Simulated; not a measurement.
## Scatterers in a linear Al chain

Wanted: T(E), conductance and thermopower of the chain with each of a few defects.

Method: DFT PBE, plane waves, PAW; relaxation of a chain's period, in the first sound run; inputs show where later runs differ.

## Step 1: The starting structure

The cell holds 1 atom: 1 Al. Its edges and angles: a = 7.500 Å, b = 7.500 Å, c = 2.251 Å, α = 90.0°, β = 90.0°, γ = 90.0°. Vacuum lies along a and b. The structure's axis is c.

## Step 2: The relaxed wire

Band widths follow the bond lengths, so the chain is relaxed first. The atoms and the third cell vector are free; the box across stays fixed as vacuum. Moments are seeded so that a magnetic state can form if it lies lower. A Fermi-Dirac smearing is set since the result may be a metal. The pressure printed is a third of the stress's trace over the whole box, vacuum included; only the stress along the axis is relaxed.

Input file input.yaml:

```yaml
crystal:
  lattice:
    - [7.5, 0.0, 0.0]
    - [0.0, 7.5, 0.0]
    - [0.0, 0.0, 2.2506]
  atoms:
    - { symbol: Al, position: [0.5, 0.5, 0.0], spin: 0.5 }
magnetization:
  spin_polarized: true
kpoints:
  mp_grid: { grid: [1, 1, 36] }
scf:
  occupations: { method: fermi_dirac, width: 0.05 }
hamiltonian:
  xc: pbe
relax:
  cell: { fix: [a, b, alpha, beta, gamma] }
  max_steps: 60
```

Started as:

```
$ dft run input.yaml --threads 4 --pin off --max-ram 8192MiB --backend cpu --events-out ev --progress --plain --runs-dir out
```

Numbers of over 12 decimals in the logs are rounded to 6 here.

The log of the run:

```text
Engine: dft, aarch64-unknown-linux-gnu
Pseudopotentials: kind: paw
Pseudopotential: Al, paw, valence charge 3, recommended cutoff 420 eV (normal), Al.paw
Functional definition: PBE
  parameter kappa = 0.804
  parameter beta = 0.066725
  exchange = pbe_x(kappa = kappa, mu = beta*pi^2/3)
  correlation = pbe_c(beta = beta)
Crystal: 1 atoms, lattice volume = 126.596 Å³
Basis set: ecut = 420 eV, 2463 PW (Γ), exchange–correlation on 108×108×32 points (8 copies of the dense FFT grid, shifted against one another)
Bands: 6, of which v1, the nominal top of the filled ones, is band 2 counted from 1 (1 counted from 0)
Symmetry: 16 space group operations
Space group: P4/mmm (ITA 123), of the structure as read, at distance tolerance 5.0e-5 Å
Magnetic group: BNS 123.339 (UNI 999), of the structure as read, at distance tolerance 5.0e-5 Å
k-points: 19 of 36
Non-local potential: Al, projectors of the file, l = 0: 2, l = 1: 2, l = 2: 1
PAW form: soft (Blöchl's): semilocal exchange-correlation on the pseudo side does not see the compensation charge
PAW one-centre angular grid: Al, 110 points (default); XC on 64 Gauss nodes
Initial density: superposition of atomic densities (neutral atoms: chi_scale 0, normalization atom)
Starting moments: Σ|m| = 0.5 μB on 1 of 1 site
Initial wavefunctions: pseudopotential atomic-orbital guess
Functional: x = pbe(κ = 0.804, μ = 0.219515), c = pbe(β = 0.066725)
SCF iter   1: F=—  HF=-535.624706 eV  |F-HF|=—  |Δ(HF+E_count)|=         —  Δρ=1.09e-2 (↑8.44e-3 ↓1.09e-2)  dr2=6.71e-1  dr2_m=7.73e-3  M=0.274 μB ∫|m|=0.274 μB  β_m=0.30  ethr=3.10e-3  ⟨swp⟩=6.4  Hψ=2669  notcnv=0
preconditioner: auto → LDOS  [metal: Δε(μ)=0.097 eV  Ē_g=7.841 eV  σ=0.050 eV  W_gap=0.45  n_scr=8 (ndim 8)  ℏωp=5.5 eV  f_vac=0.381  D(μ)=1.32/eV (n_scr^D=8)]
spin=Collinear: LDOS preconditioning applied to the charge; magnetization (m = ρ↑ − ρ↓) channel mixes plain (no charge-response kernel on spin).
SCF iter   2: F=—  HF=-535.526384 eV  |F-HF|=—  |Δ(HF+E_count)|=   9.83e-2  Δρ=8.03e-3 (↑6.17e-3 ↓8.03e-3)  dr2=3.74e-1  dr2_m=4.78e-3  M=0.243 μB ∫|m|=0.243 μB  β_m=0.30  ethr=3.10e-3  ⟨swp⟩=2.1  Hψ=640  notcnv=0  defer=16
preconditioner: auto → none  [insulator: Δε(μ)=0.147 eV  Ē_g=7.954 eV  σ=0.050 eV  W_gap=0.62  n_scr=8 (ndim 8)  ℏωp=5.7 eV  f_vac=0.414  D(μ)=1.18/eV (n_scr^D=8)  ε∞_Penn≈1.5]
SCF iter   3: F=—  HF=-535.378825 eV  |F-HF|=—  |Δ(HF+E_count)|=   1.48e-1  Δρ=3.21e-3 (↑3.21e-3 ↓2.73e-3)  dr2=1.39e-2  dr2_m=2.96e-3  M=0.213 μB ∫|m|=0.213 μB  β_m=0.30  ethr=3.10e-3  ⟨swp⟩=2.4  Hψ=434  notcnv=0  defer=16
SCF iter   4: F=—  HF=-535.403593 eV  |F-HF|=—  |Δ(HF+E_count)|=   2.48e-2  Δρ=1.80e-3 (↑1.57e-3 ↓1.80e-3)  dr2=4.56e-3  dr2_m=1.72e-3  M=0.195 μB ∫|m|=0.196 μB  β_m=0.30  ethr=4.63e-4  ⟨swp⟩=2.8  Hψ=472  notcnv=0  defer=19
SCF iter   5: F=—  HF=-535.410619 eV  |F-HF|=—  |Δ(HF+E_count)|=   7.03e-3  Δρ=9.94e-4 (↑9.94e-4 ↓9.35e-4)  dr2=2.63e-5  dr2_m=1.08e-3  M=0.178 μB ∫|m|=0.180 μB  β_m=0.30  ethr=1.52e-4  ⟨swp⟩=2.8  Hψ=410  notcnv=0  defer=19
SCF iter   6: F=—  HF=-535.411877 eV  |F-HF|=—  |Δ(HF+E_count)|=   1.26e-3  Δρ=7.82e-4 (↑7.82e-4 ↓7.74e-4)  dr2=2.64e-6  dr2_m=7.02e-4  M=0.164 μB ∫|m|=0.166 μB  β_m=0.30  ethr=8.77e-7  ⟨swp⟩=2.4  Hψ=376  notcnv=0  defer=19
SCF iter   7: F=—  HF=-535.412770 eV  |F-HF|=—  |Δ(HF+E_count)|=   8.93e-4  Δρ=6.45e-4 (↑6.39e-4 ↓6.45e-4)  dr2=3.35e-7  dr2_m=4.79e-4  M=0.151 μB ∫|m|=0.153 μB  β_m=0.30  ethr=8.81e-8  ⟨swp⟩=2.1  Hψ=383  notcnv=0  defer=19
Mixer restart at iter 7: flushing history
spin-set hold released at iteration 7 (site moments contracting): the magnetisation degrees of freedom join the quasi-Newton model from the next iteration; the mixer history was flushed
SCF iter   8: F=—  HF=-535.413443 eV  |F-HF|=—  |Δ(HF+E_count)|=   6.73e-4  Δρ=5.44e-4 (↑5.43e-4 ↓5.44e-4)  dr2=3.16e-8  dr2_m=3.42e-4  M=0.138 μB ∫|m|=0.140 μB  β_m=0.43  ethr=1.12e-8  ⟨swp⟩=2.8  Hψ=317  notcnv=0  defer=19
SCF iter   9: F=—  HF=-535.415368 eV  |F-HF|=—  |Δ(HF+E_count)|=   1.92e-3  Δρ=2.97e-4 (↑2.97e-4 ↓2.96e-4)  dr2=1.81e-8  dr2_m=1.02e-4  M=0.085 μB ∫|m|=0.088 μB  β_m=0.44  ethr=1.05e-9  ⟨swp⟩=4.1  Hψ=482  notcnv=0  defer=19
SCF iter  10: F=—  HF=-535.416627 eV  |F-HF|=—  |Δ(HF+E_count)|=   1.26e-3  Δρ=1.36e-4 (↑1.29e-4 ↓1.36e-4)  dr2=1.77e-6  dr2_m=2.02e-5  M=0.033 μB ∫|m|=0.034 μB  β_m=0.73  ethr=6.02e-10  ⟨swp⟩=5.1  Hψ=471  notcnv=0  defer=19
SCF iter  11: F=—  HF=-535.416830 eV  |F-HF|=—  |Δ(HF+E_count)|=   2.04e-4  Δρ=1.97e-5 (↑1.97e-5 ↓1.51e-5)  dr2=1.67e-7  dr2_m=3.40e-7  M=-0.003 μB ∫|m|=0.003 μB  β_m=0.69  ethr=6.02e-10  ⟨swp⟩=5.2  Hψ=504  notcnv=0  defer=19
SCF iter  12: F=—  HF=-535.416832 eV  |F-HF|=—  |Δ(HF+E_count)|=   2.02e-6  Δρ=3.52e-6 (↑3.52e-6 ↓3.41e-6)  dr2=8.39e-10  dr2_m=1.38e-8  M=0.000 μB ∫|m|=0.000 μB  β_m=0.84  ethr=6.02e-10  ⟨swp⟩=4.9  Hψ=563  notcnv=0
SCF iter  13: F=—  HF=-535.416832 eV  |F-HF|=—  |Δ(HF+E_count)|=   4.97e-8  Δρ=1.21e-6 (↑1.21e-6 ↓1.12e-6)  dr2=2.81e-10  dr2_m=1.56e-9  M=-0.000 μB ∫|m|=0.000 μB  β_m=0.92  ethr=2.80e-11  ⟨swp⟩=4.0  Hψ=506  notcnv=0
SCF iter  14: F=—  HF=-535.416832 eV  |F-HF|=—  |Δ(HF+E_count)|=   1.98e-8  Δρ=7.04e-8 (↑6.98e-8 ↓7.04e-8)  dr2=8.50e-14  dr2_m=5.70e-12  M=-0.000 μB ∫|m|=0.000 μB  β_m=0.96  ethr=9.38e-12  ⟨swp⟩=3.8  Hψ=473  notcnv=0
SCF iter  15: F=-535.416832 eV  HF=-535.416832 eV  |F-HF|=3.41e-13  |Δ(HF+E_count)|=  6.98e-11  Δρ=9.59e-9 (↑9.59e-9 ↓8.72e-9)  dr2=9.71e-15  dr2_m=9.64e-14  M=-0.000 μB ∫|m|=0.000 μB  ethr=1.00e-12  ⟨swp⟩=2.0  Hψ=381  notcnv=0
WARN: the starting moments were not kept: the SCF closed with an absolute magnetisation of 2.1e-6 μB, where they sum to 0.5 μB in size (1 site). That is at most 0.1 of that sum. Measured as dr2_m measures the in/out step, that magnetisation stands 3.4e-13 eV from none, at or under the dr2_threshold of 1.0e-7 eV: it is no larger than a step whose dr2_m would equal this threshold. The system may hold no moment; this SC [...]
SCF 1 converged in 15 iterations: F = -535.416832 eV  dr2 = 9.71e-15
  greatest PAW one-centre occupation: 0.508 electrons in one spin orbital (limit 2), on the Al atom at site 0 (counted from 0), in its partial waves of l = 0
relax step   1: F+E_penalty+E_count = -535.41683240 eV  Δ(F+E_penalty+E_count) = +0.000e0 eV  max|allowed force component| = 0.000e0 eV/Å  Δτ_max = 0.0000 Å  P = +2.042 GPa  Ω = 126.596 Å³  fix = [a, b, alpha, beta, gamma]  reactions: a +0.205, b +0.205 GPa  (15 SCF iters, dr2 threshold 1.00e-7 eV, accepted)
Crystal: 1 atoms, lattice volume = 132.127 Å³
[...]
SCF iter   5: F=-535.565011 eV  HF=-535.565011 eV  |F-HF|=1.84e-7  |Δ(HF+E_count)|=   6.21e-7  Δρ=5.98e-6 (↑5.98e-6 ↓5.79e-6)  dr2=1.58e-9  dr2_m=4.24e-8  M=-0.002 μB ∫|m|=0.002 μB  β_m=0.86  ethr=3.33e-9  ⟨swp⟩=4.2  Hψ=535  notcnv=0
iter 6 did not close the SCF: its close was put off for a magnetic moment that had not settled (scf_convergence_deferred on its scf_iter line)
SCF iter   6: F=-535.565012 eV  HF=-535.565012 eV  |F-HF|=3.59e-8  |Δ(HF+E_count)|=   5.72e-7  Δρ=3.15e-6 (↑2.08e-6 ↓3.15e-6)  dr2=3.35e-9  dr2_m=8.02e-9  M=-0.001 μB ∫|m|=0.001 μB  β_m=0.93  ethr=5.27e-11  ⟨swp⟩=1.2  Hψ=711  notcnv=0
iter 7 did not close the SCF: its close was put off for a magnetic moment that had not settled (scf_convergence_deferred on its scf_iter line)
SCF iter   7: F=-535.565012 eV  HF=-535.565012 eV  |F-HF|=6.39e-9  |Δ(HF+E_count)|=   1.09e-7  Δρ=1.09e-6 (↑1.09e-6 ↓1.05e-6)  dr2=2.29e-11  dr2_m=1.41e-9  M=-0.000 μB ∫|m|=0.000 μB  β_m=0.96  ethr=5.27e-11  ⟨swp⟩=1.0  Hψ=698  notcnv=0
SCF iter   8: F=-535.565012 eV  HF=-535.565012 eV  |F-HF|=1.52e-11  |Δ(HF+E_count)|=   2.32e-8  Δρ=1.23e-7 (↑1.23e-7 ↓8.25e-8)  dr2=5.89e-11  dr2_m=1.91e-12  M=0.000 μB ∫|m|=0.000 μB  ethr=1.00e-12  ⟨swp⟩=1.0  Hψ=762  notcnv=0
the starting moments were not kept: the SCF closed with an absolute magnetisation of 2.8e-6 μB, where they sum to 0.5 μB in size (1 site). That is at most 0.1 of that sum. Measured as dr2_m measures the in/out step, that magnetisation stands 6.0e-13 eV from none, at or under the dr2_threshold of 1.0e-7 eV: it is no larger than a step whose dr2_m would equal this threshold.
SCF 3 converged in 8 iterations: F = -535.565012 eV  dr2 = 5.89e-11
  greatest PAW one-centre occupation: 0.486 electrons in one spin orbital (limit 2), on the Al atom at site 0 (counted from 0), in its partial waves of l = 0
relax step   3: F+E_penalty+E_count = -535.56501172 eV  Δ(F+E_penalty+E_count) = -2.018e-2 eV  max|allowed force component| = 0.000e0 eV/Å  Δτ_max = 0.0000 Å  P = +0.280 GPa  Ω = 134.939 Å³  energy of the carried Pulay correction = -4.887e-4 eV  fix = [a, b, alpha, beta, gamma]  reactions: a +0.201, b +0.201 GPa  (8 SCF iters, dr2 threshold 1.00e-7 eV, accepted)
[...]
relax step   4: F+E_penalty+E_count = -535.56621365 eV  Δ(F+E_penalty+E_count) = -1.202e-3 eV  max|allowed force component| = 0.000e0 eV/Å  Δτ_max = 0.0000 Å  P = +0.136 GPa  Ω = 135.855 Å³  energy of the carried Pulay correction = -5.407e-4 eV  fix = [a, b, alpha, beta, gamma]  reactions: a +0.200, b +0.200 GPa  (8 SCF iters, dr2 threshold 1.00e-7 eV, accepted)
Basis set: ecut = 420 eV, 2633 PW (Γ), exchange–correlation on 108×108×36 points (8 copies of the dense FFT grid, shifted against one another)
Initial wavefunctions: pseudopotential atomic-orbital guess (no wavefunctions were taken with the density)
iter 1 solved again at ethr=1.05e-6 eV; its pass at ethr=3.10e-3 eV (dr2=3.16e-5 eV) is discarded
SCF iter   1: F=—  HF=-535.567335 eV  |F-HF|=—  |Δ(HF+E_count)|=         —  Δρ=2.57e-5 (↑2.57e-5 ↓2.57e-5)  dr2=3.53e-7  dr2_m=9.11e-14  M=0.000 μB ∫|m|=0.000 μB  β_m=0.30  ethr=1.05e-6  ⟨swp⟩=2.7  Hψ=3252  notcnv=0
preconditioner: auto → none  [insulator: Δε(μ)=0.167 eV  Ē_g=7.089 eV  σ=0.050 eV  W_gap=0.68  n_scr=8 (ndim 8)  ℏωp=5.5 eV  f_vac=0.475  D(μ)=1.27/eV (n_scr^D=8)  ε∞_Penn≈1.6]
SCF iter   2: F=—  HF=-535.567338 eV  |F-HF|=—  |Δ(HF+E_count)|=   3.67e-6  Δρ=1.82e-5 (↑1.82e-5 ↓1.82e-5)  dr2=1.68e-7  dr2_m=6.66e-14  M=0.000 μB ∫|m|=0.000 μB  β_m=0.62  ethr=1.18e-8  ⟨swp⟩=2.1  Hψ=284  notcnv=0
SCF iter   3: F=—  HF=-535.567347 eV  |F-HF|=—  |Δ(HF+E_count)|=   9.00e-6  Δρ=9.74e-7 (↑9.73e-7 ↓9.74e-7)  dr2=1.19e-9  dr2_m=2.31e-14  M=0.000 μB ∫|m|=0.000 μB  β_m=0.72  ethr=5.60e-9  ⟨swp⟩=2.0  Hψ=294  notcnv=0
SCF iter   4: F=—  HF=-535.567347 eV  |F-HF|=—  |Δ(HF+E_count)|=   6.99e-9  Δρ=5.60e-8 (↑5.53e-8 ↓5.60e-8)  dr2=2.68e-11  dr2_m=1.42e-14  M=0.000 μB ∫|m|=0.000 μB  β_m=0.71  ethr=3.96e-11  ⟨swp⟩=2.0  Hψ=290  notcnv=0
SCF iter   5: F=—  HF=-535.567347 eV  |F-HF|=—  |Δ(HF+E_count)|=   8.54e-9  Δρ=4.53e-8 (↑4.52e-8 ↓4.53e-8)  dr2=2.73e-11  dr2_m=1.04e-14  M=0.000 μB ∫|m|=0.000 μB  β_m=0.71  ethr=1.00e-12  ⟨swp⟩=8.1  Hψ=946  notcnv=0
SCF iter   6: F=-535.567347 eV  HF=-535.567347 eV  |F-HF|=3.18e-12  |Δ(HF+E_count)|=  1.34e-10  Δρ=2.66e-8 (↑2.57e-8 ↓2.66e-8)  dr2=6.47e-12  dr2_m=6.66e-15  M=0.000 μB ∫|m|=0.000 μB  ethr=1.00e-12  ⟨swp⟩=4.0  Hψ=818  notcnv=0
the starting moments were not kept: the SCF closed with an absolute magnetisation of 1.0e-6 μB, where they sum to 0.5 μB in size (1 site). That is at most 0.1 of that sum. Measured as dr2_m measures the in/out step, that magnetisation stands 7.0e-14 eV from none, at or under the dr2_threshold of 1.0e-11 eV: it is no larger than a step whose dr2_m would equal this threshold.
SCF 5 converged in 6 iterations: F = -535.567347 eV  dr2 = 6.47e-12
relax step   5: F+E_penalty+E_count = -535.56734720 eV  Δ(F+E_penalty+E_count) = -1.134e-3 eV  max|allowed force component| = 0.000e0 eV/Å  Δτ_max = 0.0000 Å  P = +0.147 GPa  Ω = 135.855 Å³  fix = [a, b, alpha, beta, gamma]  reactions: a +0.206, b +0.206 GPa  stress off target by 2.88e-2 GPa on what of the cell is left free  SCF on the basis re-selected at this cell (its energy is not comparable with the rows above)  (6 SCF iters)
basis re-selected at this cell: Δ(F+E_penalty+E_count) = -1.134e-3 eV, ΔP = +0.011 GPa vs the last step (what re-selecting the basis moved, of the pressure what is left beyond the Pulay correction that the steps carried, after the strain that the cell walked since its last selection, with what the two solves' SCF thresholds leave and, on support functions, any second-order correction that the steps lacked; it is no measure of the basis error at this ecutwfc). The dense FFT grid was sized anew with the basis: this SCF ran on 54×54×18 points, the steps before it on 54×54×16, so part of this shift can come from that change (see relax.cell in the input reference). [rest of the remark cut]
SCF converged after 6 iterations
Magnetization: 0.0000 μB (1.5000 up, 1.5000 down)
Absolute magnetization: 0.0000 μB (∫|ρ↑−ρ↓|, with the PAW one-centre terms)
Spin contamination: 0.0000 ħ² per cell (⟨S²⟩ above its minimum at these occupations)
Per-site moments (μB) at R_I (Å): [(1.586197281073068e-7, 0.996267)]
Free energy (F): -535.567347 eV
Harris-Foulkes:  -535.567347 eV  (|F-HF|=3.18e-12)
Internal energy: -535.556339 eV  (E = F + TS)
E sigma→0 (E₀):  -535.561843 eV
Entropy (-TS):   -0.011008 eV (-11.008 meV/atom)
Fermi energy:    -2.517210 eV
--- Per-component energies (eV) ---
  E_band       = -16.705831
  E_kinetic    = 19.220523
  E_local      = -73.565392  (includes V_loc(G=0)·N_el)
  E_nonlocal   = 11.198133
  E_hartree    = 27.592665
  E_xc         = -36.813498
  E_vxc        = -24.965564  (∫ρ·V_xc dr)
  E_paw        = -467.448410  (= ΣΔE_a)
  E_vpaw       = -3.778875  (= ΣTr[D̂ρ^β])
  E_aug_tail   = -0.000002  (compensation charges beyond the density's cutoff)
  E_ewald      = -15.740358
  E_smearing   = -0.011008  (= −TS)
  E_closure    = 0.000000  (closes the sum)
  Σ components = -535.567347   (vs F -535.567347, Δ=0.00e0)
--- Forces (eV/Å), atoms counted from 1 ---
  atom   1  Al     0.00000000    -0.00000000     0.00000000
  max |Σ_I F_I| component: 1.97e-31 eV/Å
--- Stress (GPa, compression-positive) ---
        0.205513       0.000000       0.000000
        0.000000       0.205513       0.000000
        0.000000       0.000000       0.028842
  P = ⅓ Tr σ = 0.1466 GPa (1.466 kbar)
--- Relaxed structure (4 steps of the walk, 4 accepted, 1 SCFs on fresh bases) ---
  F+E_penalty+E_count = -535.56734720 eV   max|allowed force component| = 0.000e0 eV/Å   (the final SCF, on the basis selected at the relaxed cell)
  cell:  # Å, volume = 135.8546 Å³
    - [7.5, 0.0, 0.0]
    - [0.0, 7.5, 0.0]
    - [0.0, 0.0, 2.415193]
  atoms:
    - { symbol: Al, position: [0.5, 0.5, 0.0] }
```

Run time: 4.2 s. Hardware: 4 threads of Arm Neoverse V1, shared host; peak memory 0.34 GiB.

The steps of the relaxation:

```tsv
step	energy less that of the first step (eV)	largest force component (eV/Å)	pressure (GPa)	volume (Å³)
1	0.0000	0.0000	2.04	126.60
2	-0.1280	0.0000	0.78	132.13
3	-0.1482	0.0000	0.28	134.94
4	-0.1494	0.0000	0.14	135.85
5*	-0.1505	0.0000	0.15	135.85
```

Relaxation steps marked * repeat the geometry before them on a plane-wave basis chosen anew for their cell, so energy and pressure can jump there.

```tsv
cell as run	before	after	change
c (Å)	2.251	2.415	+7.3 %
```

Final coordinates:

```cif
data_structure
_symmetry_space_group_name_H-M 'P 1'
_symmetry_Int_Tables_number 1
_cell_length_a 7.5000
_cell_length_b 7.5000
_cell_length_c 2.4152
_cell_angle_alpha 90.000
_cell_angle_beta 90.000
_cell_angle_gamma 90.000
_cell_volume 135.85
loop_
_atom_site_label
_atom_site_type_symbol
_atom_site_fract_x
_atom_site_fract_y
_atom_site_fract_z
_atom_site_occupancy
Al1 Al 0.50000 0.50000 0.00000 1
```

This step gave:

```yaml
energy_at_zero_smearing: -535.5618 eV
cell_length_along_the_wire: 2.415 Å
```

The cell's length comes to 2.415 Å with no moment.

## Step 3: The perfect wire

This step: DFT PBE, plane waves, PAW; channels and complex bands of a perfect chain.

At the relaxed period the Bloch states of the perfect chain are found at each energy: those that move forward count the open channels, and those that decay describe how a disturbance dies away inside the wire itself. An energy step of 0.035 eV is under the 0.039 eV that the program asks for its thermal average at 300 K.

Input file input.yaml:

```yaml
crystal:
  lattice:
    - [7.5, 0.0, 0.0]
    - [0.0, 7.5, 0.0]
    - [0.0, 0.0, 2.4151928503]
  atoms:
    - { symbol: Al, position: [0.5, 0.5, 0.0] }
kpoints:
  mp_grid: { grid: [1, 1, 34] }
scf:
  occupations: { method: fermi_dirac, width: 0.05 }
hamiltonian:
  xc: pbe
output:
  transmission:
    e_range: [-2, 2]
    de: 0.035
    kmesh: [1, 1]
    reduced_basis: true
    leads: [[0, 0]]
```

The log of the run:

```text
[...]
Crystal: 1 atoms, lattice volume = 135.855 Å³
Basis set: ecut = 420 eV, 2633 PW (Γ)
Bands: 6, of which v1, the nominal top of the filled ones, is band 2 counted from 1 (1 counted from 0)
Symmetry: 16 space group operations
[...]
k-points: 18 of 34
[...]
SCF iter   1: F=—  HF=-535.565874 eV  |F-HF|=—  |Δ(HF+E_count)|=         —  Δρ=2.06e-3  dr2=6.69e-3  ethr=1.77e-3  ⟨swp⟩=7.1  Hψ=1223  notcnv=0
[...]
SCF iter   6: F=-535.567331 eV  HF=-535.567331 eV  |F-HF|=4.07e-10  |Δ(HF+E_count)|=   7.79e-9  Δρ=4.52e-7  dr2=5.73e-10  ethr=4.35e-10  ⟨swp⟩=2.4  Hψ=384  notcnv=0
SCF 1 converged in 6 iterations: F = -535.567331 eV  dr2 = 5.73e-10
[...]
transmission: 3 of 18 steps passed
transmission: 6 of 18 steps passed
[...]
transmission: 18 of 18 steps passed
SCF converged after 6 iterations
Free energy (F): -535.567331 eV
[...]
Internal energy: -535.556179 eV  (E = F + TS)
E sigma→0 (E₀):  -535.561755 eV
Entropy (-TS):   -0.011152 eV (-11.152 meV/atom)
Fermi energy:    -2.520594 eV
[...]
--- Band table (eV; the first three rows and the last of 18) ---
[...]
--- Transmission ---
  basis      : 497 plane waves across, 3 finite elements along
  points     : 1, standing for a mesh of 1 x 1
  filling    : by the input's occupations and mesh, since the crystals that have channels conduct as metals do. If one of these is a semiconductor, that mesh has misplaced its level
  energies   : 115 from -2.000000 to 1.990000 eV about the Fermi level, 0.035000 eV apart; the leads are filled to 0.000000 eV, and channels, transmission and decay are at -0.005000 eV
  crystal 0  : Al1, at the sites [0, 0], period 2.4152 Å: whole cells are its period
    offset         : up to 0.0000 Å between an atom of the period and one for which it stands
    filled         : 2.4 meV over the level at which it is neutral
    channels       : 2.000000e0 a spin
    conductance    : 2.7549e14 S/m² at 300 K; may be off by some 0.0 % by where its bands' edges are placed, 0.0 % from the distance to neutral
```

Wall time 5.1 s (4 threads); peak memory 0.38 GiB.

In the SCF lines HF is the Harris–Foulkes energy and dr2 the Hartree energy of the density residual, in eV; the loop may stop once dr2 is under the threshold and the program's other checks hold. Hψ counts applications of the Hamiltonian.

Numbers from this step:

- channels at the energy nearest the Fermi level, one spin: 2
- conductance of the lead as this run defines it: 2.000 G₀
- band gap: 0 eV

Table of open channels of the lead, one spin by energy, zero at the Fermi level:

```tsv
energy (eV)	open channels of the lead, one spin
-2.00	1
-1.90	1
-1.79	1
-1.69	1
-1.58	1
-1.48	1
-1.37	1
-1.23	0
-1.12	0
-1.02	0
-0.92	0
-0.81	0
-0.70	0
-0.60	0
-0.49	0
-0.39	0
-0.28	2
-0.18	2
-0.07	2
-0.01	2
0.07	2
0.17	2
0.28	2
0.38	2
0.48	2
0.59	2
0.69	2
0.80	3
0.91	3
1.01	3
1.11	3
1.22	3
1.36	3
1.47	3
1.57	3
1.68	3
1.78	3
1.89	3
1.99	3
```

The slowest values at each energy, most degenerate partners merged, listed up to 1.5 1/Å. The Im kz of the slowest decaying states by energy, zero at the Fermi level:

```tsv
energy (eV)	decay 1 (Å⁻¹)	decay 2 (Å⁻¹)	decay 3 (Å⁻¹)	decay 4 (Å⁻¹)
-2.0000	0.676	1.12	1.25	1.37
-1.7550	0.622	1.09	1.23	1.35
-1.5100	0.564	1.06	1.20	1.33
-1.2650	0.0266	0.499	1.03	1.17
-0.9850	0.0845	0.413	0.996	1.14
-0.7400	0.104	0.319	0.964	1.11
-0.4950	0.114	0.181	0.930	1.08
-0.2500	0.116	0.894	1.05	1.20
-0.0050	0.112	0.858	1.02	1.17
0.2400	0.100	0.819	0.992	1.14
0.4850	0.0794	0.779	0.959	1.11
0.7650	0.0190	0.730	0.919	1.08
1.0100	0.684	0.884	1.05	1.17
1.2550	0.635	0.846	1.02	1.14
1.5000	0.582	0.807	0.984	1.11
1.7450	0.523	0.766	0.951	1.08
```

By hand: the program gives 2.7549 × 10^14 S/m² over the cell's cross-section of 56.25 Å² = 5.625 × 10^-19 m², so one cell conducts 1.550 × 10^-4 S. Divided by G0 = 2e²/h = 7.748 × 10^-5 S this is 2.00 G0, a resistance of 6.45 kΩ.

At the computed energy nearest the Fermi level there are 2 channels a spin, and the thermal average gives 2.00 G₀.

[end of part 1 of 5]

[Logs are printed without paths, hosts, clocks, repeated set-up lines and the standing remarks that a program may print on its own settings, such as how far it seeks lower states.]

[Hosts, paths, dates, database ids (printed as entryN), source tags and the programs' standing remarks are cut or masked in the printed files.]
